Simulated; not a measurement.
# KLiB2 (built on the sites of a database entry of LiB), mode at Γ of 70.6i cm⁻¹, pattern of space group no. 156: energy from the parent against largest atomic shift, fitted and tested on a withheld row

System: KLiB2 (built on the sites of a database entry of LiB), mode at Γ of 70.6i cm⁻¹, pattern of space group no. 156, 1 Li, 1 K and 2 B in the cell. Cell as run: a = 4.798, b = 4.798, c = 3.165 Å, angles 90.0, 90.0, 120.0°, 4 atoms. From the study “What KLiB2 (built on the sites of a database entry of LiB) distorts into”.

Method: DFT PBE+D3(BJ), scalar-relativistic, plane waves, PAW. Settings shared by all rows: cutoff 420 eV, Methfessel-Paxton occupations, smearing width 0.15 eV. Each path keeps the symmetry of its pattern, so a lower phase may lie along a pattern not tried. A phonon run warned that its eigensolver left some bands unconverged in a pass. The starting cell was built on a prototype and not taken from a measurement, so the phase need not exist.

Computed values, one withheld:

| largest atomic shift (Å) | energy from the parent (meV/atom) |
| --- | --- |
| 0 | 0.000 |
| 0.04 | -0.107 |
| 0.08 | -0.422 |
| 0.14 | -1.236 |
| 0.22 | -2.769 |
| 0.32 | ? |
| 0.45 | -6.575 |
| 0.6 | -5.207 |

What energy from the parent should the row at largest atomic shift = 0.32 Å hold? Fit a suitable law to the other rows.

**Law.** Measured from the parent, where it is zero, the energy is expanded in even powers of the amplitude, as for a mode whose two signs are alike. In symbols, E = c2 u² + c4 u⁴ + c6 u⁶, with energy from the parent in meV/atom.

**Fit.** Least squares on 6 rows gives c2 = -66.5698, c4 = 198.838 and c6 = -150.276.

| largest atomic shift (Å) | computed | fit | computed − fit |
| --- | --- | --- | --- |
| 0.04 | -0.107 | -0.1060 | -0.0010 |
| 0.08 | -0.422 | -0.4179 | -0.0041 |
| 0.14 | -1.236 | -1.2295 | -0.0065 |
| 0.22 | -2.769 | -2.7732 | 0.0042 |
| 0.45 | -6.575 | -6.5746 | -0.0004 |
| 0.6 | -5.207 | -5.2070 | 0.0000 |

The quadratic term is negative, so the parent is unstable along this mode; the fit's minimum lies at u = 0.474 Å, 6.62 meV/atom down.

**Prediction.** At largest atomic shift = 0.32 Å the law predicts -4.8931 meV/atom. The computed value is -4.864 meV/atom, 0.0291 above the prediction (0.6 % of it). The row lies between fitted rows, so this is an interpolation. The miss is 8.1 times the rms residual of the fit, 0.0036.

Wall times in the study that this comes from, which may hold more runs than are used here (PBE+D3(BJ), KLiB2, cutoff 420 eV), all on 8 threads of Arm Neoverse V2, shared host:

| run | atoms | k-mesh | q-mesh | runs | wall time |
| --- | --- | --- | --- | --- | --- |
| SCF | 4 | 6×6×6 | – | 1 | 0.52 s |
| cell relaxation | 4 | 6×6×6 | – | 1 | 3.7 s |
| cell relaxation | 4 | 9×9×12 | – | 1 | 4 s |
| cell relaxation | 4 | 10×10×12 | – | 1 | 2.5 s |
| DFPT phonons | 4 | 10×10×12 | – | 1 | 27 s |
| DFPT phonons | 4 | 10×10×12 | 2×2×4 | 1 | 2.9 min |
| SCF | 8 | 10×6×4 | – | 9 | 2.4 to 4 s each |
| cell relaxation | 8 | 10×6×4 | – | 2 | 27 to 45 s each |
| DFPT phonons | 8 | 10×6×4 | – | 1 | 40 s |
| SCF | 4 | 10×10×12 | – | 8 | 1 to 1.9 s each |

[Hosts, paths, dates, database ids (printed as entryN), source tags and the programs' standing remarks are cut or masked in the printed files.]
